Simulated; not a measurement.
# RbH (model cell, started as NiAs type): phonon inputs changed

Wanted: the effect of changed and faulty phonon settings on RbH (model cell, started as NiAs type).

Calculated with an electronic-structure code; DFT PBEsol, scalar-relativistic, plane waves, PAW.

The structure was built from a prototype and need not be the compound's stable phase.

## Step 1: Set-up

Symmetry: P6_3/mmc, No. 194, hexagonal system. Conventional cell: a = 4.072 Å, b = 4.072 Å, c = 7.236 Å, α = 90.00°, β = 90.00°, γ = 120.00°. Rb has 6 H at 2.97 Å nearest. H has 6 Rb at 2.97 Å nearest. Farther neighbours are not listed.

## Step 2: Zone-centre response

The cell comes from relaxations at this level that are not shown. The zone centre comes first: it holds the modes that light can see, as far as symmetry allows. The response to a homogeneous field gives the Born charges and the dielectric tensor, and its change with displacement the Raman tensors.

File input.yaml:

```yaml
crystal:
  lattice:
    - [4.071905988, 0.0, 0.0]
    - [-2.035952994, 3.5263740275, 0.0]
    - [0.0, 0.0, 7.2361707395]
  atoms:
    - { symbol: Rb, position: [0.0, 0.0, 0.0] }
    - { symbol: Rb, position: [0.0, 0.0, 0.5] }
    - { symbol: H, position: [0.3333333333, 0.6666666667, 0.25] }
    - { symbol: H, position: [0.6666666667, 0.3333333333, 0.75] }
kpoints:
  mp_grid: { grid: [6, 6, 4] }
hamiltonian:
  xc: pbesol
scf:
  occupations: { method: fixed }
output:
  eigenvalues: true
phonons:
  method: dfpt
  dielectric: true
  rigid_motions: translations
  raman: true
```

The run is started by

```sh
$ dft run input.yaml --threads 4 --pin off --max-ram 7168MiB --backend cpu --events-out ev --progress --plain --runs-dir out
```

Numbers of over 12 decimals in the logs are rounded to 6 here.

What it wrote:

```text
Engine: dft, x86_64-unknown-linux-gnu
Pseudopotentials: kind: paw
Pseudopotential: Rb, paw, valence charge 9, recommended cutoff 420 eV (normal), Rb.paw
Pseudopotential: H, paw, valence charge 1, recommended cutoff 420 eV (normal), H.paw
Functional definition: PBEsol
  exchange = pbesol_x
  correlation = pbesol_c
Crystal: 4 atoms, lattice volume = 103.905 Å³
Basis set: ecut = 420 eV, 2005 PW (Γ), exchange–correlation on 60×60×100 points (8 copies of the dense FFT grid, shifted against one another)
Bands: 14, of which v1, the nominal top of the filled ones, is band 10 counted from 1 (9 counted from 0)
Symmetry: 24 space group operations
k-points: 47 of 144 (irreducible under 2 space group operations, time reversal used)
Non-local potential: Rb, projectors of the file, l = 0: 3, l = 1: 2, l = 2: 2
Non-local potential: H, projectors of the file, l = 0: 2, l = 1: 1
PAW form: soft (Blöchl's): semilocal exchange-correlation on the pseudo side does not see the compensation charge
PAW frozen core: Rb, regenerated for the run's functional, and the local potential with it (the file was generated under x = pbe(κ = 0.804, μ = 0.219515), c = pbe(β = 0.066725))
PAW one-centre angular grid: Rb, 110 points (default); XC on 64 Gauss nodes
PAW one-centre angular grid: H, 110 points (default); XC on 64 Gauss nodes
Initial density: superposition of atomic densities (neutral atoms: chi_scale 0, normalization atom), corrected by the library's trained network
Initial wavefunctions: pseudopotential atomic-orbital guess
Functional: x = pbesol(κ = 0.804, μ = 0.123457), c = pbesol(β = 0.046)
SCF iter   1: F=—  HF=-6465.826202 eV  |F-HF|=—  |Δ(HF+E_count)|=         —  Δρ=4.68e-3  dr2=2.34e-2  ethr=1.77e-3  ⟨swp⟩=5.5  Hψ=3366  notcnv=0  defer=85
preconditioner: auto → Resta (q_TF=auto, 2.073 Å⁻¹)  ε∞=2.3  [insulator: Δε(μ)=2.635 eV  Ē_g=12.780 eV  n_scr=22 (ndim 8)  ℏωp=14.6 eV  f_vac=0.030  ε∞_Penn≈2.3]
SCF iter   2: F=—  HF=-6465.819937 eV  |F-HF|=—  |Δ(HF+E_count)|=   6.27e-3  Δρ=1.64e-3  dr2=3.19e-3  ethr=1.17e-4  ⟨swp⟩=1.9  Hψ=1096  notcnv=0  defer=85
SCF iter   3: F=—  HF=-6465.819177 eV  |F-HF|=—  |Δ(HF+E_count)|=   7.60e-4  Δρ=1.90e-4  dr2=4.03e-5  ethr=1.60e-5  ⟨swp⟩=2.0  Hψ=848  notcnv=0  defer=94
SCF iter   4: F=—  HF=-6465.819230 eV  |F-HF|=—  |Δ(HF+E_count)|=   5.32e-5  Δρ=4.29e-5  dr2=2.32e-6  ethr=2.02e-7  ⟨swp⟩=2.3  Hψ=1095  notcnv=0  defer=88
SCF iter   5: F=—  HF=-6465.819239 eV  |F-HF|=—  |Δ(HF+E_count)|=   8.26e-6  Δρ=6.29e-6  dr2=6.02e-8  ethr=1.16e-8  ⟨swp⟩=2.0  Hψ=1033  notcnv=0  defer=16
SCF iter   6: F=—  HF=-6465.819239 eV  |F-HF|=—  |Δ(HF+E_count)|=   1.73e-7  Δρ=1.24e-6  dr2=2.05e-9  ethr=3.01e-10  ⟨swp⟩=2.0  Hψ=1021  notcnv=0  defer=17
SCF iter   7: F=-6465.819239 eV  HF=-6465.819239 eV  |F-HF|=7.28e-11  |Δ(HF+E_count)|=   3.88e-9  Δρ=2.01e-7  dr2=4.15e-11  ethr=1.00e-12  ⟨swp⟩=10.9  Hψ=5018  notcnv=0
SCF 1 converged in 7 iterations: F = -6465.819239 eV  dr2 = 4.15e-11
  greatest PAW one-centre occupation: 0.974 electrons in one spin orbital (limit 2), on the Rb atom at site 0 (counted from 0), in its partial waves of l = 0
DFPT response loops at Γ: preconditioner auto → Resta (q_TF=auto, 2.073 Å⁻¹)  ε∞=4.7 (no band partly filled); β = 1.00, the filter's whole step (`scf.mixing.beta` (0.50) is not read by the response loops at its default; to damp them type it under 1.00, their step now; it binds the ground state too); Broyden in place of MSR1
── the response to a field inside a basis, on 10×10×6 k-points: an SCF that follows is theirs, and a resumed run solves both again ──
Bands: 11, of which v1, the nominal top of the filled ones, is band 10 counted from 1 (9 counted from 0)
k-points: 90
Initial density: handed on by an earlier stage of this run
Initial wavefunctions: pseudopotential atomic-orbital guess (no wavefunctions were taken with the density)
Eigensolver: Dense (90 Hₖ)
SCF iter   1: F=—  HF=-6465.817966 eV  |F-HF|=—  |Δ(HF+E_count)|=         —  Δρ=1.06e-4  dr2=3.29e-6  ethr=1.00e-1
preconditioner: auto → Resta (q_TF=auto, 2.073 Å⁻¹)  ε∞=2.6  [insulator: Δε(μ)=2.855 eV  Ē_g=11.587 eV  n_scr=22 (ndim 8)  ℏωp=14.6 eV  f_vac=0.019  ε∞_Penn≈2.6]
SCF iter   2: F=—  HF=-6465.817968 eV  |F-HF|=—  |Δ(HF+E_count)|=   1.40e-6  Δρ=5.25e-5  dr2=7.57e-7  ethr=1.65e-8
SCF iter   3: F=—  HF=-6465.817968 eV  |F-HF|=—  |Δ(HF+E_count)|=   6.90e-7  Δρ=5.64e-6  dr2=2.23e-8  ethr=3.78e-9
SCF iter   4: F=—  HF=-6465.817968 eV  |F-HF|=—  |Δ(HF+E_count)|=   1.31e-8  Δρ=5.20e-7  dr2=3.20e-10  ethr=1.11e-10
SCF iter   5: F=-6465.817968 eV  HF=-6465.817968 eV  |F-HF|=7.00e-11  |Δ(HF+E_count)|=  6.81e-10  Δρ=1.31e-7  dr2=2.71e-11  ethr=1.60e-12
SCF 1 converged in 5 iterations: F = -6465.817968 eV  dr2 = 2.71e-11
  greatest PAW one-centre occupation: 0.974 electrons in one spin orbital (limit 2), on the Rb atom at site 1 (counted from 0), in its partial waves of l = 0
DFPT response loops at Γ: preconditioner auto → Resta (q_TF=auto, 2.073 Å⁻¹)  ε∞=4.6 (no band partly filled); β = 1.00, the filter's whole step (`scf.mixing.beta` (0.50) is not read by the response loops at its default; to damp them type it under 1.00, their step now; it binds the ground state too); Broyden in place of MSR1
DFPT response loops at Γ: mixed as the last ones told, above
SCF converged after 7 iterations
Free energy (F): -6465.819239 eV
Harris-Foulkes:  -6465.819239 eV  (|F-HF|=7.28e-11)
Internal energy: -6465.819239 eV  (E = F + TS)
E sigma→0 (E₀):  -6465.819239 eV
Fermi energy:    2.526675 eV
--- Per-component energies (eV) ---
  E_band       = -181.266254
  E_kinetic    = 410.957422
  E_local      = -1150.065215  (includes V_loc(G=0)·N_el)
  E_nonlocal   = 351.978321
  E_hartree    = 289.118330
  E_xc         = -275.919191
  E_vxc        = -295.207315  (∫ρ·V_xc dr)
  E_paw        = -5139.235467  (= ΣΔE_a)
  E_vpaw       = -77.164004  (= ΣTr[D̂ρ^β])
  E_aug_tail   = -0.002102  (compensation charges beyond the density's cutoff)
  E_ewald      = -952.898680
  E_core_change = 0.247341  (= ΣΔE_core)
  E_smearing   = -0.000000  (= −TS)
  E_closure    = 0.000000  (closes the sum)
  Σ components = -6465.819239   (vs F -6465.819239, Δ=0.00e0)
--- Band table (eV; the first three rows and the last of 47) ---
  k-point 0: bands = [... 6 lower, -7.5298, -7.4248, 0.4605, 2.3272, 5.3027, 7.5492, 8.8873, 8.8873]
  k-point 1: bands = [... 6 lower, -7.5444, -7.5444, 0.6841, 1.9486, 5.8121, 7.4958, 9.0169, 9.0169]
  k-point 2: bands = [... 6 lower, -7.5793, -7.5793, 1.2559, 1.2559, 6.8110, 6.8110, 9.3718, 9.3718]
  k-point 46: bands = [... 6 lower, -7.7284, -7.5048, 1.8992, 2.2216, 5.9840, 6.7317, 7.9471, 8.1377]
--- Phonons (Γ-DFPT): 4 representative perturbations + reference, on 47 of 144 k-points (Σ response iterations 12) ---
  k mesh reduced under 2 symmetry operations, with k and −k counted as one. Each operation leaves every solved perturbation unchanged. A smaller set is not considered because the run solves the response to a homogeneous field
  ASR residual: 2.599e-4 → 0.000e0 eV/Å²; symmetrization residual: 2.572e-7 eV/Å²
  ASR residual per site (eV/Å²): 2.60e-4 2.60e-4 5.56e-6 5.56e-6
  Γ frequencies (cm⁻¹): 0.00 0.00 0.00 36.14 36.14 106.98 412.77 412.77 451.71 472.85 472.85 737.94
  ε∞ (high-frequency dielectric tensor):
        2.948854     0.000000    -0.000000
        0.000000     2.948854     0.000000
       -0.000000     0.000000     2.983142
  ε⁰ (static dielectric tensor: ions relaxed, cell fixed):
        8.820813     0.000000     0.000000
        0.000000     8.820813     0.000000
        0.000000     0.000000     8.022458
  ε⁰ − ε∞ (ionic part):
        5.871960     0.000000     0.000000
        0.000000     5.871960     0.000000
        0.000000     0.000000     5.039316
  softest optical mode at Γ: 36.14 cm⁻¹; the repairs (sum rule, projections) moved no ω² at Γ by more than (1.53 cm⁻¹)²
  Born effective charges Z* (e; rows j = field, columns β = displacement):
    site 0:
         1.02583    0.00000   -0.00000
         0.00000    1.02583   -0.00000
         0.00000   -0.00000    1.03998
    site 1:
         1.02583   -0.00000   -0.00000
        -0.00000    1.02583    0.00000
        -0.00000    0.00000    1.03998
    site 2:
        -1.02583    0.00000    0.00000
        -0.00000   -1.02583   -0.00000
        -0.00000   -0.00000   -1.03998
    site 3:
        -1.02583    0.00000    0.00000
        -0.00000   -1.02583   -0.00000
        -0.00000   -0.00000   -1.03998
  Z* charge neutrality: 6.374e-4 e pre-enforcement
  solved inside a basis spanned on kpoints, on 10×10×6 k-points transformed towards the longest dipole: ε∞ is read to err by 6.3e-3, Z* by 9.8e-3 e (field_mesh: kpoints solves on kpoints); Z* is corrected for what the basis lacks
  Raman tensors (in the event stream and the table raman_tensors.tsv): an entry may err by 1.8e-3 Å², one of the second-order susceptibility by 2.9e-19 pm/V (basis, points and sum rule); their sum over the sites missed zero by 3.035e-19 Å² ahead of its enforcement
  optical modes at Γ without the LO–TO term, one row a degenerate level:
      ω (cm⁻¹)  modes    IR ((D/Å)²/amu)  static Raman (Å⁴/amu)  depolarisation
         36.14      2             0.0000                 0.0000               —
        106.98      1             0.0000                 0.0000               —
        412.77      2            97.4784                 0.0000               —
        451.71      1            50.0923                 0.0000               —
        472.85      2             0.0000                 4.4489           0.750
        737.94      1             0.0000                 0.0000               —
  optical modes at Γ + LO–TO along q̂ = [1.0000, 0.0000, 0.0000]:
      ω (cm⁻¹)  modes    IR ((D/Å)²/amu)  static Raman (Å⁴/amu)  depolarisation
         36.14      2             0.0000                 0.0000               —
        106.98      1             0.0000                 0.0000               —
        412.77      1            48.7392                 0.0000               —
        451.71      1            50.0923                 0.0000               —
        472.85      2             0.0000                 4.4489           0.750
        713.90      1            48.7392                 0.0000               —
        737.94      1             0.0000                 0.0000               —
  optical modes at Γ + LO–TO along q̂ = [0.0000, 1.0000, 0.0000]:
      ω (cm⁻¹)  modes    IR ((D/Å)²/amu)  static Raman (Å⁴/amu)  depolarisation
         36.14      2             0.0000                 0.0000               —
        106.98      1             0.0000                 0.0000               —
        412.77      1            48.7392                 0.0000               —
        451.71      1            50.0923                 0.0000               —
        472.85      2             0.0000                 4.4489           0.750
        713.90      1            48.7392                 0.0000               —
        737.94      1             0.0000                 0.0000               —
  optical modes at Γ + LO–TO along q̂ = [0.0000, 0.0000, 1.0000]:
      ω (cm⁻¹)  modes    IR ((D/Å)²/amu)  static Raman (Å⁴/amu)  depolarisation
         36.14      2             0.0000                 0.0000               —
        106.98      1             0.0000                 0.0000               —
        412.77      2            97.4784                 0.0000               —
        472.85      2             0.0000                 4.4489           0.750
        737.94      1             0.0000                 0.0000               —
        740.76      1            50.0923                 0.0000               —
```

Wall time 41 s (4 threads of AMD EPYC 9R45, shared host); peak memory 1.1 GiB; 2.6 min of CPU time.

In the SCF lines HF is the Harris–Foulkes energy and dr2 the Hartree energy of the density residual, in eV; the loop may stop once dr2 is under the threshold and the program's other checks hold. Hψ counts applications of the Hamiltonian.

Numbers from this step:

```
gap on the k-mesh                                       : 2.734 eV
volume per atom                                         : 25.98 Å³
sum-rule residual before enforcement                    : 2.60e-4 eV/Å²
miss of the charge sum rule                             : 6.37e-4 e
estimated error of the dielectric tensor                : 0.006276
estimated error of the Born charges                     : 0.009823 e
point group                                             : 6/mmm
highest optical mode at the zone centre (no LO-TO term) : 737.9 cm⁻¹
lowest optical zone-centre mode                         : 36.14 cm⁻¹
mean high-frequency dielectric constant                 : 2.960
largest Born charge (third of the trace)                : 1.031 e
mean static dielectric constant                         : 8.555
top of the zone-centre spectrum with the field          : 740.8 cm⁻¹
```

Without the LO-TO term. Patterns of degenerate modes are one choice out of their space. The modes at Γ (shares of kinetic energy by element, %):

| mode | frequency (cm⁻¹) | symmetry | Rb % | H % |
| --- | --- | --- | --- | --- |
| 1 | 0.0 | acoustic | 99 | 1 |
| 2 | 0.0 | acoustic | 99 | 1 |
| 3 | 0.0 | acoustic | 99 | 1 |
| 4 | 36.1 | E2u | 100 | 0 |
| 5 | 36.1 | E2u | 100 | 0 |
| 6 | 107.0 | B2u | 100 | 0 |
| 7 | 412.8 | E1u | 1 | 99 |
| 8 | 412.8 | E1u | 1 | 99 |
| 9 | 451.7 | A2u | 1 | 99 |
| 10 | 472.9 | E2g | 0 | 100 |
| 11 | 472.9 | E2g | 0 | 100 |
| 12 | 737.9 | B1g | 0 | 100 |

Displacements in mode 4 (36.1 cm⁻¹), the largest set to 1:
```
Rb1  0.06 -1.00  0.00
Rb2 -0.06  1.00  0.00
H3   0.00  0.00  0.00
H4   0.00  0.00  0.00
```

Displacements in mode 12 (737.9 cm⁻¹), the largest set to 1:
```
Rb1  0.00  0.00  0.00
Rb2  0.00  0.00  0.00
H3   0.00  0.00  1.00
H4   0.00  0.00 -1.00
```

Before it was imposed, the acoustic sum rule was missed by 2.6e-4 eV/Å² and the charge sum rule by 6.4e-4 e. Small misses are needed for a sound result but don't prove that mesh and cutoff are converged. The lowest optical mode is real, 36.1 cm⁻¹.

## Step 3: Phonons on a q mesh

The mesh has a single point along some directions, so zone-edge points there are not solved. Linear response on a 2×2×1 q mesh gives force constants as far as a supercell of that size would, and the tensors from the zone-centre run are typed in so that the long-range dipole term is interpolated apart.

input.yaml, the sections that differ from step 2:

```yaml
phonons:
  method: dfpt
  qmesh: [2, 2, 1]
  temperatures: { t_max: 1000, t_step: 50 }
  qpath:
    path:
      - [[0.0, 0.0, 0.0], [0.5, 0.0, 0.0], [0.33333333, 0.33333333, 0.0], [0.0, 0.0, 0.0], [0.0, 0.0, 0.5], [0.5, 0.0, 0.5], [0.33333333, 0.33333333, 0.5], [0.0, 0.0, 0.5]]
      - [[0.5, 0.0, 0.5], [0.5, 0.0, 0.0]]
      - [[0.33333333, 0.33333333, 0.5], [0.33333333, 0.33333333, 0.0]]
    npoints: 10
  non_analytic_term:
    high_frequency_dielectric_tensor: [[2.9489, 0.0, 0.0], [0.0, 2.9489, 0.0], [0.0, 0.0, 2.9831]]
    born_effective_charges:
      - { species: Rb, tensor: [[1.0258, 0.0, 0.0], [0.0, 1.0258, 0.0], [0.0, 0.0, 1.04]] }
      - { species: Rb, tensor: [[1.0258, 0.0, 0.0], [0.0, 1.0258, 0.0], [0.0, 0.0, 1.04]] }
      - { species: H, tensor: [[-1.0258, 0.0, 0.0], [0.0, -1.0258, 0.0], [0.0, 0.0, -1.04]] }
      - { species: H, tensor: [[-1.0258, 0.0, 0.0], [0.0, -1.0258, 0.0], [0.0, 0.0, -1.04]] }
    source: "zone-centre run at this cell"
# crystal, kpoints, hamiltonian, scf, output: as in step 2
```

What it wrote:

```text
Warning: phonons: the dynamical matrix that this run interpolates holds no multipole term above the dipole-dipole one, and a site of this crystal is no centre of inversion, so its interpolated transverse optical and acoustic branches and sound speeds can stay off near Gamma, and the density of states and the thermodynamics with them. What a run solves at a wave vector of phonons.qpoints, Gamma apart, where the deck admits one, is free of this, and under fd what a larger phonons.supercell samples
[...]
Crystal: 4 atoms, lattice volume = 103.905 Å³
Basis set: ecut = 420 eV, 2005 PW (Γ), exchange–correlation on 60×60×100 points (8 copies of the dense FFT grid, shifted against one another)
Bands: 14, of which v1, the nominal top of the filled ones, is band 10 counted from 1 (9 counted from 0)
Symmetry: 24 space group operations
k-points: 21 of 144
[...]
SCF iter   1: F=—  HF=-6465.826191 eV  |F-HF|=—  |Δ(HF+E_count)|=         —  Δρ=4.67e-3  dr2=2.33e-2  ethr=1.77e-3  ⟨swp⟩=5.4  Hψ=1498  notcnv=0  defer=39
[...]
SCF iter   8: F=-6465.819239 eV  HF=-6465.819239 eV  |F-HF|=5.46e-12  |Δ(HF+E_count)|=  9.09e-11  Δρ=3.99e-8  dr2=1.19e-12  ethr=1.00e-12  ⟨swp⟩=9.3  Hψ=1954  notcnv=0
SCF 1 converged in 8 iterations: F = -6465.819239 eV  dr2 = 1.19e-12
[...]
NSCF: frozen V_eff on 21 k-points
[...]
DFPT response loops at q = (0, 0, 0) (fractional): preconditioner auto → Resta (q_TF=auto, 2.073 Å⁻¹)  ε∞=4.7 (no band partly filled); β = 1.00, the filter's whole step (`scf.mixing.beta` (0.50) is not read by the response loops at its default; to damp them type it under 1.00, their step now; it binds the ground state too); Broyden in place of MSR1
[...]
SCF converged after 8 iterations
Free energy (F): -6465.819239 eV
[...]
Internal energy: -6465.819239 eV  (E = F + TS)
E sigma→0 (E₀):  -6465.819239 eV
Fermi energy:    2.526674 eV
[...]
--- Band table (eV; the first three rows and the last of 21) ---
  k-point 0: bands = [... 6 lower, -7.5298, -7.4248, 0.4605, 2.3272, 5.3027, 7.5492, 8.8873, 8.8873]
  k-point 1: bands = [... 6 lower, -7.5444, -7.5444, 0.6841, 1.9486, 5.8121, 7.4959, 9.0169, 9.0169]
  k-point 2: bands = [... 6 lower, -7.5793, -7.5793, 1.2559, 1.2559, 6.8110, 6.8110, 9.3718, 9.3718]
  k-point 20: bands = [... 6 lower, -7.8089, -7.8089, 2.1722, 2.1722, 6.4826, 6.4826, 8.5779, 8.5779]
--- Phonons (Γ-DFPT): 4 representative perturbations + reference (Σ response iterations 12) ---
  ASR residual: 4.668e-5 → 0.000e0 eV/Å²; symmetrization residual: 1.107e-7 eV/Å²
  ASR residual per site (eV/Å²): 4.67e-5 4.67e-5 1.05e-5 1.05e-5
[...]
--- Phonons (arbitrary-q DFPT): 2 irreducible q on the 2×2×1 mesh ---
  q = [0.0000, 0.0000, 0.0000] (star 1, of the zone-centre solve; hermiticity 1.02e-7, symmetrization 3.80e-14): -0.00 -0.00 0.00 36.14 36.14 106.98 412.77 412.77 451.71 472.85 472.85 737.94
  q = [0.0000, -0.5000, 0.0000] (star 3, 6 solved perturbations in 258 linear systems a pass and spin channel, the states on 47 of 144 k-point pairs; hermiticity 3.61e-7, symmetrization 2.55e-14): 40.06 44.21 46.79 76.44 88.13 93.32 460.52 488.88 509.44 539.72 565.32 700.16
  sum rule: each row above includes the acoustic sum rule's correction from the zone centre's row sums; it moved no ω² by more than (1.69 cm⁻¹)²
  mesh force constants: q→R imaginary residual 8.16e-18; ASR residual 4.668e-5 → 0.000e0 eV/Å²; symmetrization residual 2.442e-15 eV/Å²
  interpolated dispersion: 94 rows × 12 modes
  density of states and harmonic sums: on the 18×18×9 q-mesh, interpolated from the force constants of a 2×2×1 supercell (with the dipole–dipole term of supplied tensors)
  largest difference from the sums on the solved wave vectors: F 1.57e-1 eV, S 2.23e-4 and C_V 6.33e-5 eV/K
  zero-point energy: 0.225687 eV/cell   skipped modes (ω ≤ 0): 3   left out of the sums: 8.57e-5 of the cell's modes: C_V's classical limit lies that fraction below 3 k_B per atom; for a crystal, a wire or a layer, F and S can be off by more, and a phonons.interpolated_qmesh denser along its periods is the remedy for the sampling
```

It took 6 s on 4 threads; peak memory 0.66 GiB.

Numbers from this step:

```
sum-rule residual before enforcement                          : 4.67e-5 eV/Å²
lowest mode on the q mesh (acoustic modes at Γ apart)         : 36.14 cm⁻¹
highest frequency at a solved wavevector (no LO-TO term at Γ) : 737.9 cm⁻¹
```

Frequencies (cm⁻¹) solved at each irreducible wavevector; negative means imaginary. Frequencies by wavevector, by row:

| q in reciprocal lattice units | star | mode 1 | mode 2 | mode 3 | mode 4 | mode 10 | mode 11 | mode 12 |
| --- | --- | --- | --- | --- | --- | --- | --- | --- |
| 0 0 0 | 1 | 0 | 0 | 0 | 36.1 | 472.9 | 472.9 | 737.9 |
| 0 -0.5 0 | 3 | 40.1 | 44.2 | 46.8 | 76.4 | 539.7 | 565.3 | 700.2 |

Symmetry leaves 2 wavevectors to solve. The lowest mode among them, the acoustic zeros apart, lies at Γ and is real, 36.1 cm⁻¹.

(Part 1 of 2 ends here.)

[Logs are printed without paths, hosts, clocks, repeated set-up lines and the standing remarks that a program may print on its own settings, such as how far it seeks lower states.]

[Hosts, paths, dates, database ids (printed as entryN), source tags and the programs' standing remarks are cut or masked in the printed files.]
